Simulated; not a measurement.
# Calculated records

### Sc2NF2 MXene monolayer in a perpendicular field

The cell holds 5 atoms: 2 F, 2 Sc and 1 N. Its edges and angles: a = 3.171 Å, b = 3.171 Å, c = 22.800 Å, α = 90.0°, β = 90.0°, γ = 120.0°. Vacuum lies along c.

```
method                                        : plane-wave DFT, r2SCAN-D4, built-in PAW (and 2 further levels or steps)
program                                       : unnamed code
settings of one run                           : cutoff 500 eV, 18×18×1 k-mesh, smearing width 0.05 eV, 1 layers, stack Sc2NF2 MXene monolayer, PAW set soft 2
cost                                          : 10 runs, 5 min in all on 4 threads of Arm Neoverse V1, shared host (the runs of this entry)
notes                                         : The program’s warnings: xc potential rough in thin density. There is no gap over 0.03 eV, with or without the field. The first relaxation ran with spin and lost its moment, and the later runs have none; other magnetic states were not tried. The MXene’s terminations sit over the metal atoms of its far layer; the site over carbon or nitrogen, which some compounds prefer, was not run.
gap without field                             : none
work function, upper face                     : 3.52 eV
equivalent conductor thickness, atoms held    : 4.86 Å
equivalent conductor thickness, atoms relaxed : 5.57 Å
```

The induced dipole equals that of a perfect conductor 4.86 Å thick, while the outer atoms lie 4.80 Å apart. Letting the atoms follow the field adds 0.71 Å to the equivalent conductor thickness: the ionic part of the response.

[Logs are printed without paths, hosts, clocks, repeated set-up lines and the standing remarks that a program may print on its own settings, such as how far it seeks lower states.]

[Hosts, paths, dates, database ids (printed as entryN), source tags and the programs' standing remarks are cut or masked in the printed files.]

[Maps of the electrostatic potential energy from the program leave out the sawtooth potential of an applied field or a dipole correction, so their vacuum need not be flat; planar profiles and work functions include it.]
